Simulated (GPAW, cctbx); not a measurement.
# LiHg: what bonding does to one electron reflection, worked out

LiHg, Pm-3m (no. 221), a = 3.3625 Å, b = 3.3625 Å, c = 3.3625 Å, α = 90.00°, β = 90.00°, γ = 90.00°.

```
atom  mult.    x    y    z
 Hg1      1  1/2  1/2  1/2
 Li1      1    0    0    0
```

The structure was built from the caesium chloride structure type, with a starting volume within about 10 % of a database entry's, and then relaxed; it need not be the stable form.

A DFT run (GPAW, PBE, 550 eV, 7×7×7 k-points, Fermi–Dirac width 0.1 eV) gives the static X-ray structure factor of 010 as 70.235 e for the conventional cell; superposed free atoms give 70.383 e. **Problem.** Find the Fourier component V of the crystal potential and the two-beam extinction distance at 80 kV in both cases.

**1. Geometry**

The cell volume is Ω = 38.02 Å³ and d(010) = 3.3625 Å, so g = 1/d = 0.2974 Å⁻¹.

**2. The nuclei**

Electrons feel nuclei as well as electrons, so the nuclear charges are summed with the same phases.

Phase sums Σ exp(2πi h·x), turned so that the total is real and positive: Hg +1.000, Li -1.000. Then F_Z = 80 × (+1.000) + 3 × (-1.000) = 77.00 e. The electron term has the same sign for this reflection.

**3. Mott–Bethe**

Poisson's equation, term by term, gives V = (e/4πε₀)(F_Z − F)/(πΩg²), with e/4πε₀ = 14.3996 V Å.

The prefactor is 14.3996 × 3.3625²/(π × 38.02) = 1.36312 V per electron. Free atoms: (77.00 − 70.383) × 1.36312 = 9.020 V. Crystal: (77.00 − 70.235) × 1.36312 = 9.222 V. F changes by -0.21 % and V by +2.2 %: the same 0.15 e is measured against F_Z − F = 6.6 e in place of F = 70.4 e.

**4. Extinction distance**

In the two-beam case ξ = 1/(λU) with U = 2γm₀eV/h², that is ξ = 150.41 V Å²/(γλV).

At 80 kV, λ = 0.04176 Å and γ = 1.1566. Free atoms: ξ = 345 Å. Crystal: ξ = 338 Å. The thickness fringes go as sin²(πt/ξ), so the two patterns slip by a quarter of a period when t|1/ξ₁ − 1/ξ₀| = 1/4, at t ≈ 386 nm. Thermal motion, absorption and many-beam coupling, left out here, change a real pattern.

**5. Answer**

V(010) is 9.22 V against 9.02 V, and ξ is 338 against 345 Å. Limits: static atoms, two beams.

Run times and hardware (LiHg), all on 1 thread of Intel Xeon at 2.80GHz (Skylake/Cascade Lake), shared host:

| program | run | level | atoms | k-mesh | cutoff | wall time |
| --- | --- | --- | --- | --- | --- | --- |
| GPAW | relaxation | PBE | 2 | 6×6×6 | 670 eV | 38 s |
| GPAW | SCF and density | PBE | 2 | 7×7×7 | 550 eV | 14 s |
| cctbx | structure factors | – | – | – | – | 0.4 s |

Each time is that of one step. Some steps read the files of earlier runs, which need not all be listed here.

[Outputs are excerpts: Python notices, other lines and further rows are left out; steps that failed or that the build refused (PBEsol, TPSS) are not shown.]

[Logs are printed without paths, hosts, clocks, repeated set-up lines and the standing remarks that a program may print on its own settings, such as how far it seeks lower states.]
